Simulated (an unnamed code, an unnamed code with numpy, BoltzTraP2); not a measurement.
# NaTlCl2 (invented, alpha-NaFeO2 type): deformation potentials from strained cells

Aim: how do the band edges of NaTlCl2 (invented, alpha-NaFeO2 type) move and split under small strains? The cell was relaxed beforehand at this level; its volume lies 1.1 % under that of the starting entry.

Program: the unnamed code. Level of theory: DFT PBE, scalar-relativistic, plane waves, PAW. Results are calculated unless marked as measured.

This is a report of a sequence of runs, with most program output left out.

## 1. Set-up

Symmetry: R-3m, No. 166, trigonal system. The conventional cell has a = 4.266 Å, b = 4.266 Å, c = 21.774 Å, α = 90.00°, β = 90.00°, γ = 120.00°. Nearest to Na lie 6 Cl at 2.91 Å. Nearest to Tl lie 6 Cl at 3.22 Å. Nearest to Cl lie 3 Na at 2.91 Å and 3 Tl at 3.22 Å. Farther neighbours and most contacts between anions are not listed.

## 2. Tighter thresholds

The runs that follow take small differences, which need a base closer to rest than an ordinary relaxation gives.

Input file input.yaml:

```yaml
crystal:
  lattice:
    - [2.1330000256, 1.2314879683, 7.258136193]
    - [-2.1330000256, 1.2314879683, 7.258136193]
    - [0.0, -2.4629764485, 7.2581361061]
  atoms:
    - { symbol: Na, position: [1.0, 0.0, 0.0] }
    - { symbol: Tl, position: [0.5, 0.5, 0.5] }
    - { symbol: Cl, position: [0.2622220431, 0.2622220431, 0.2622220431] }
    - { symbol: Cl, position: [0.7377779569, 0.7377779569, 0.7377779569] }
kpoints:
  mp_grid: { grid: [6, 6, 6] }
hamiltonian:
  xc: pbe
scf:
  occupations: { method: fixed }
output:
  forces: true
  stress: true
  eigenvalues: true
  write_density: true
  write_potential: true
  elf: true
  volumetric_format: npy
relax:
  adjacent_minimum: "off"
  f_tol: 0.001
  max_steps: 60
  cell: { stress_tol: 0.01 }
```

On the command line:

```bash
$ dft run input.yaml --threads 2 --pin off --max-ram 5120MiB --backend cpu --events-out ev --progress --plain --runs-dir out
```

Run time: 7.2 s. Hardware: 2 threads of Intel Xeon Platinum 8259CL at 2.50GHz (Skylake/Cascade Lake), shared host; peak memory 0.48 GiB; 14 s of CPU time.

Little changed from the start: no atom moved by 0.005 Å and no cell edge by 0.1 %.

This step gave:

```yaml
free_energy: -15095.1766 eV
pressure: 0.002339 GPa
energy_per_atom: -3773.7942 eV
volume_per_atom: 28.61 Å³
vbm_k: -0.5, -0.5, -0.5
cbm_k: 0, -0.5, -0.5
gap_on_the_ground_state_mesh: 3.244 eV
direct_gap_on_the_ground_state_mesh: 3.496 eV
```

## 3. Curvature at the band edges

The curvature is taken from levels at small steps around each extremum, in 13 directions and at two step lengths.

Input file input.yaml:

```yaml
crystal:
  lattice:
    - [2.1329928417, 1.2314838206, 7.2602617295]
    - [-2.1329928417, 1.2314838206, 7.2602617295]
    - [0.0, -2.4629681534, 7.2602616426]
  atoms:
    - { symbol: Na, position: [1.0, 0.0, 0.0] }
    - { symbol: Tl, position: [0.5, 0.5, 0.5] }
    - { symbol: Cl, position: [0.2622459268, 0.2622459268, 0.2622459268] }
    - { symbol: Cl, position: [0.7377540732, 0.7377540732, 0.7377540732] }
kpoints:
  mp_grid: { grid: [6, 6, 6] }
hamiltonian:
  xc: pbe
scf:
  occupations: { method: gaussian, width: 0.01 }
  n_extra_bands: 10
output:
  eigenvalues: true
  eigenstates:
    kpoints:
      - [0.0, -0.5, -0.5]
      - [0.002715811, -0.502715811, -0.5]
      - [0.001567974, -0.498432026, -0.503135948]
      - [0.009244052, -0.490755948, -0.490755948]
      - [0.003029093, -0.500811643, -0.50221745]
      - [0.000811643, -0.503029093, -0.49778255]
      - [0.0084569, -0.495383836, -0.493463468]
      - [-0.004616164, -0.5084569, -0.506536532]
      [... 204 more points cut here ...]
checkpoint:
  read: start.run
  write: ck
  compress: false
  write_wavefunctions: false
  write_every: 100000
```

Elapsed: 11 s, on 2 threads; peak memory 0.62 GiB; 21 s of CPU time.

Numbers from this step:

- free energy: -15095.1767 eV
- gap: 3.244 eV
- least direct gap at the extrema: 3.496 eV

Principal masses from central differences at 0.008 and 0.03 1/Å; none where several bands meet, where no mass tensor could be fitted or where the gap at the point is too small for a parabola. Band extrema:

```tsv
band	point	k1	k2	k3	valleys in the zone	degeneracy	E - E_VBM (eV)	direct gap there (eV)	m1 (m_e)	m2 (m_e)	m3 (m_e)	DOS mass of one valley (m_e)	conductivity mass (m_e)	non-parabolicity (1/eV)
conduction	F	0	-0.5	-0.5	3	1	3.244	4.214	0.49	0.666	0.989	0.686	0.659	-
conduction	T	-0.5	-0.5	-0.5	1	1	3.496	3.496	0.403	0.403	0.455	0.42	0.419	-
valence	T	-0.5	-0.5	-0.5	1	1	0	3.496	0.414	2.34	2.34	1.31	0.917	-
valence	Γ-S_0 0.55	0	0.1893	-0.1893	6	1	-0.258	4.324	1.12	1.98	2.48	1.77	1.67	-
```

The refined gap is 3.244 eV, within a few meV of the value on the ground-state mesh. Spin–orbit coupling is left out, and with these heavy atoms it can move the edges and change the masses.

## 4. Strained cell: uniform, +0.5 %

Uniform scaling of the cell gives the volume potentials and the stiffness against it.

The cell differs from the one that the last finished run ended in (a 7.667 → 7.705 Å, b 7.667 → 7.705 Å, c 7.667 → 7.705 Å).

Input file input.yaml:

```yaml
crystal:
  lattice:
    - [2.1436578059, 1.2376412397, 7.2965630381]
    - [-2.1436578059, 1.2376412397, 7.2965630381]
    - [0.0, -2.4752829942, 7.2965629508]
  atoms:
    - { symbol: Na, position: [1.0, 0.0, 0.0] }
    - { symbol: Tl, position: [0.5, 0.5, 0.5] }
    - { symbol: Cl, position: [0.2622459268, 0.2622459268, 0.2622459268] }
    - { symbol: Cl, position: [0.7377540732, 0.7377540732, 0.7377540732] }
kpoints:
  mp_grid: { grid: [6, 6, 6] }
hamiltonian:
  xc: pbe
scf:
  occupations: { method: gaussian, width: 0.01 }
  n_extra_bands: 7
output:
  forces: true
  stress: true
  eigenvalues: true
  eigenstates:
    kpoints:
      - [0.0, 0.5, 0.5]
      - [0.5, 0.0, 0.5]
      - [0.5, 0.5, 0.0]
      - [0.5, 0.5, 0.5]
      - [0.5, 0.5, 0.5]
  write_potential: true
  volumetric_format: npy
relax:
  adjacent_minimum: "off"
  f_tol: 0.002
  max_steps: 30
```

Elapsed: 7 s, on 2 threads; peak memory 0.48 GiB; 14 s of CPU time.

No atom moved by 0.005 Å in the relaxation.

From the run's Fermi level; bands 1 to 18 are filled. Levels at the listed points:

```tsv
k1	k2	k3	band 16 (eV)	band 17 (eV)	band 18 (eV)	band 19 (eV)	band 20 (eV)	band 21 (eV)
0	0.5	0.5	-2.793	-2.745	-2.583	1.635	3.954	4.194
0.5	0	0.5	-2.793	-2.745	-2.583	1.635	3.954	4.194
0.5	0.5	0	-2.793	-2.745	-2.583	1.635	3.954	4.194
0.5	0.5	0.5	-2.619	-2.619	-1.635	1.863	4.991	4.991
0.5	0.5	0.5	-2.619	-2.619	-1.635	1.863	4.991	4.991
```

The pressure is -0.29 GPa.

## 5. Strained cell: uniform, -0.5 %

The opposite sign, so that central differences cancel the even orders.

The cell differs from the one that the last finished run ended in (a 7.705 → 7.628 Å, b 7.705 → 7.628 Å, c 7.705 → 7.628 Å).

input.yaml: that of step 4 with these lines changed.

```diff
@@ -2,5 +2,5 @@
   lattice:
-    - [2.1436578059, 1.2376412397, 7.2965630381]
-    - [-2.1436578059, 1.2376412397, 7.2965630381]
-    - [0.0, -2.4752829942, 7.2965629508]
+    - [2.1223278775, 1.2253264015, 7.2239604208]
+    - [-2.1223278775, 1.2253264015, 7.2239604208]
+    - [0.0, -2.4506533127, 7.2239603344]
   atoms:
```

Elapsed: 5.4 s, on 2 threads; peak memory 0.48 GiB; 10 s of CPU time.

No atom moved by 0.005 Å in the relaxation.

From the run's Fermi level; bands 1 to 18 are filled. Levels at the listed points:

```tsv
k1	k2	k3	band 16 (eV)	band 17 (eV)	band 18 (eV)	band 19 (eV)	band 20 (eV)	band 21 (eV)
0	0.5	0.5	-2.845	-2.801	-2.601	1.607	4.002	4.241
0.5	0	0.5	-2.845	-2.801	-2.601	1.607	4.002	4.241
0.5	0.5	0	-2.845	-2.801	-2.601	1.607	4.002	4.241
0.5	0.5	0.5	-2.668	-2.668	-1.607	1.886	5.075	5.075
0.5	0.5	0.5	-2.668	-2.668	-1.607	1.886	5.075	5.075
```

The pressure is 0.32 GPa.

## 6. Strained cell: along x, +0.5 %

A stretch along x gives the potentials and stresses for that axis.

The cell differs from the one that the last finished run ended in (a 7.628 → 7.670 Å, b 7.628 → 7.670 Å, c 7.628 → 7.667 Å).

input.yaml: that of step 5 with these lines changed.

```diff
@@ -2,5 +2,5 @@
   lattice:
-    - [2.1223278775, 1.2253264015, 7.2239604208]
-    - [-2.1223278775, 1.2253264015, 7.2239604208]
-    - [0.0, -2.4506533127, 7.2239603344]
+    - [2.1436578059, 1.2314838206, 7.2602617295]
+    - [-2.1436578059, 1.2314838206, 7.2602617295]
+    - [0.0, -2.4629681534, 7.2602616426]
   atoms:
```

The job ended after 14 s (2 threads; peak memory 0.55 GiB).

No atom moved by 0.005 Å in the relaxation.

From the run's Fermi level; bands 1 to 18 are filled. Levels at the listed points:

```tsv
k1	k2	k3	band 16 (eV)	band 17 (eV)	band 18 (eV)	band 19 (eV)	band 20 (eV)	band 21 (eV)
0	0.5	0.5	-2.809	-2.765	-2.589	1.635	3.968	4.221
0.5	0	0.5	-2.809	-2.765	-2.589	1.635	3.968	4.221
0.5	0.5	0	-2.813	-2.775	-2.592	1.627	3.964	4.176
0.5	0.5	0.5	-2.645	-2.639	-1.627	1.864	4.991	5.022
0.5	0.5	0.5	-2.645	-2.639	-1.627	1.864	4.991	5.022
```

## 7. Strained cell: along x, -0.5 %

The same strain reversed: the difference of the two runs gives the linear term.

The cell differs from the one that the last finished run ended in (γ 32.5 → 32.2°; other edges change by under 0.2 %).

input.yaml: that of step 6 with these lines changed.

```diff
@@ -2,4 +2,4 @@
   lattice:
-    - [2.1436578059, 1.2314838206, 7.2602617295]
-    - [-2.1436578059, 1.2314838206, 7.2602617295]
+    - [2.1223278775, 1.2314838206, 7.2602617295]
+    - [-2.1223278775, 1.2314838206, 7.2602617295]
     - [0.0, -2.4629681534, 7.2602616426]
```

Wall time 14 s (2 threads); peak memory 0.54 GiB.

Hardly anything moved in the relaxation; the energy changed by under 0.2 meV an atom.

From the run's Fermi level; bands 1 to 18 are filled. Levels at the listed points:

```tsv
k1	k2	k3	band 16 (eV)	band 17 (eV)	band 18 (eV)	band 19 (eV)	band 20 (eV)	band 21 (eV)
0	0.5	0.5	-2.825	-2.777	-2.591	1.613	3.991	4.218
0.5	0	0.5	-2.825	-2.777	-2.591	1.613	3.991	4.218
0.5	0.5	0	-2.822	-2.767	-2.588	1.62	3.996	4.264
0.5	0.5	0.5	-2.644	-2.638	-1.613	1.888	5.048	5.08
0.5	0.5	0.5	-2.644	-2.638	-1.613	1.888	5.048	5.08
```

## 8. Strained cell: along z, +0.5 %

A stretch along z gives the potentials and stresses for that axis.

The cell differs from the one that the last finished run ended in (a 7.664 → 7.701 Å, b 7.664 → 7.701 Å, c 7.667 → 7.701 Å).

input.yaml: that of step 7 with these lines changed.

```diff
@@ -2,5 +2,5 @@
   lattice:
-    - [2.1223278775, 1.2314838206, 7.2602617295]
-    - [-2.1223278775, 1.2314838206, 7.2602617295]
-    - [0.0, -2.4629681534, 7.2602616426]
+    - [2.1329928417, 1.2314838206, 7.2965630381]
+    - [-2.1329928417, 1.2314838206, 7.2965630381]
+    - [0.0, -2.4629681534, 7.2965629508]
   atoms:
```

Wall time 5.3 s (2 threads); peak memory 0.48 GiB.

From the run's Fermi level; bands 1 to 18 are filled. Levels at the listed points:

```tsv
k1	k2	k3	band 16 (eV)	band 17 (eV)	band 18 (eV)	band 19 (eV)	band 20 (eV)	band 21 (eV)
0	0.5	0.5	-2.806	-2.749	-2.581	1.62	3.982	4.223
0.5	0	0.5	-2.806	-2.749	-2.581	1.62	3.982	4.223
0.5	0.5	0	-2.806	-2.749	-2.581	1.62	3.982	4.223
0.5	0.5	0.5	-2.618	-2.618	-1.62	1.888	5.05	5.05
0.5	0.5	0.5	-2.618	-2.618	-1.62	1.888	5.05	5.05
```

## 9. Strained cell: along z, -0.5 %

The cell differs from the one that the last finished run ended in (a 7.701 → 7.632 Å, b 7.701 → 7.632 Å, c 7.701 → 7.632 Å, α 32.2 → 32.5°, β 32.2 → 32.5°, γ 32.2 → 32.5°).

input.yaml: that of step 8 with these lines changed.

```diff
@@ -2,5 +2,5 @@
   lattice:
-    - [2.1329928417, 1.2314838206, 7.2965630381]
-    - [-2.1329928417, 1.2314838206, 7.2965630381]
-    - [0.0, -2.4629681534, 7.2965629508]
+    - [2.1329928417, 1.2314838206, 7.2239604208]
+    - [-2.1329928417, 1.2314838206, 7.2239604208]
+    - [0.0, -2.4629681534, 7.2239603344]
   atoms:
```

Wall time 5.4 s (2 threads); peak memory 0.49 GiB.

From the run's Fermi level; bands 1 to 18 are filled. Levels at the listed points:

```tsv
k1	k2	k3	band 16 (eV)	band 17 (eV)	band 18 (eV)	band 19 (eV)	band 20 (eV)	band 21 (eV)
0	0.5	0.5	-2.832	-2.796	-2.603	1.623	3.974	4.212
0.5	0	0.5	-2.832	-2.796	-2.603	1.623	3.974	4.212
0.5	0.5	0	-2.832	-2.796	-2.603	1.623	3.974	4.212
0.5	0.5	0.5	-2.669	-2.669	-1.623	1.861	5.017	5.017
0.5	0.5	0.5	-2.669	-2.669	-1.623	1.861	5.017	5.017
```

## 10. Deformation potentials

Levels of different cells share no zero. Differences between bands need none; single edges are taken against a deep semicore band.

This step: DFT PBE, scalar-relativistic, plane waves, PAW (unnamed code with numpy post-processing).

Numbers from this step:

| Quantity | Value |
| --- | --- |
| modulus for uniform scaling (Voigt) | 20.3 GPa |
| conduction volume potential | 2.171 eV, from the deepest semicore band |
| valence volume potential | 0.304 eV, from the deepest semicore band |
| longitudinal constants | 29, 29, 35.3 GPa, along x, y and z of the run's Cartesian frame, ions relaxed |
| effective acoustic potentials | 3.64, 1.54 eV, electrons and holes, as the scattering model takes them: the volume part, with a shear part where a uniaxial potential or b and d were obtained; below cubic symmetry the r.m.s. over the strain directions that were run, each counted once |
| bulk modulus | 19.8 GPa |
| volume deformation potential of the gap | 1.867 eV, dE_gap/dlnV |
| pressure coefficient of the gap | -119.7 meV/GPa |

Central differences at +-0.005; hydro per unit volume strain; mean over a degenerate set; potential at the nuclei: smooth potential under a Gaussian of 0.2 Å, mean over atoms; neither reference gives absolute potentials. Deformation, by row:

```tsv
strain	band	point	kx (Å⁻¹)	ky (Å⁻¹)	kz (Å⁻¹)	dE/d(strain), from the electrostatic potential at the nuclei (eV)	the same from the deepest semicore band (eV)	lowest branch less the mean (eV)	highest branch less the mean (eV)
hydro	conduction	F	0.736	0.425	-0.288	-	2.171	-	-
hydro	conduction	T	0	0	-0.433	-	0.471	-	-
hydro	valence	T	0	0	-0.433	-	0.304	-	-
xx	conduction	F	0.736	0.425	-0.288	-	5.102	-	-
xx	conduction	F	0	-0.85	-0.288	-	3.602	-	-
xx	conduction	T	0	0	-0.433	-	0.425	-	-
xx	valence	T	0	0	-0.433	-	1.407	-	-
zz	conduction	F	0.736	0.425	-0.288	-	-2.183	-	-
zz	conduction	T	0	0	-0.433	-	0.782	-	-
zz	valence	T	0	0	-0.433	-	-1.655	-	-
```

One per cent more volume, by uniform scaling, moves the gap of 3.24 eV by +19 meV.

## 11. What came out

* modulus for uniform scaling (Voigt): 20.3 GPa
* conduction volume potential: 2.171 eV, from the deepest semicore band
* valence volume potential: 0.304 eV, from the deepest semicore band
* longitudinal constants: 29, 29, 35.3 GPa, along x, y and z of the run's Cartesian frame, ions relaxed
* effective acoustic potentials: 3.64, 1.54 eV, electrons and holes, as the scattering model takes them: the volume part, with a shear part where a uniaxial potential or b and d were obtained; below cubic symmetry the r.m.s. over the strain directions that were run, each counted once
* bulk modulus: 19.8 GPa
* volume deformation potential of the gap: 1.867 eV, dE_gap/dlnV
* pressure coefficient of the gap: -119.7 meV/GPa

In words: The gap changes by 1.87 eV per unit of uniform volume strain, and by -120 meV per GPa of hydrostatic pressure. Uniform shrinking of the cell narrows the gap. Pressure strains the axes unevenly, so the pressure coefficient follows from the strain along each axis and is not the volume potential over the bulk modulus. Differences between bands need no reference. Shifts of a single edge depend on the reference, and the one used here is not absolute. Spin–orbit coupling is left out, which can shift and split bands of the heavier elements. The structure was built on a prototype and is not known to exist; its stability against other structures was not tested. Below cubic symmetry pressure strains the axes unequally, so the pressure coefficient is built from the potentials along the axes and differs from −a/B.

[Launcher and loader lines and one remark on files are left out of these logs.]

[Logs are printed without paths, hosts, clocks, repeated set-up lines and the standing remarks that a program may print on its own settings, such as how far it seeks lower states.]

[Hosts, paths, dates, database ids (printed as entryN), source tags and the programs' standing remarks are cut or masked in the printed files.]
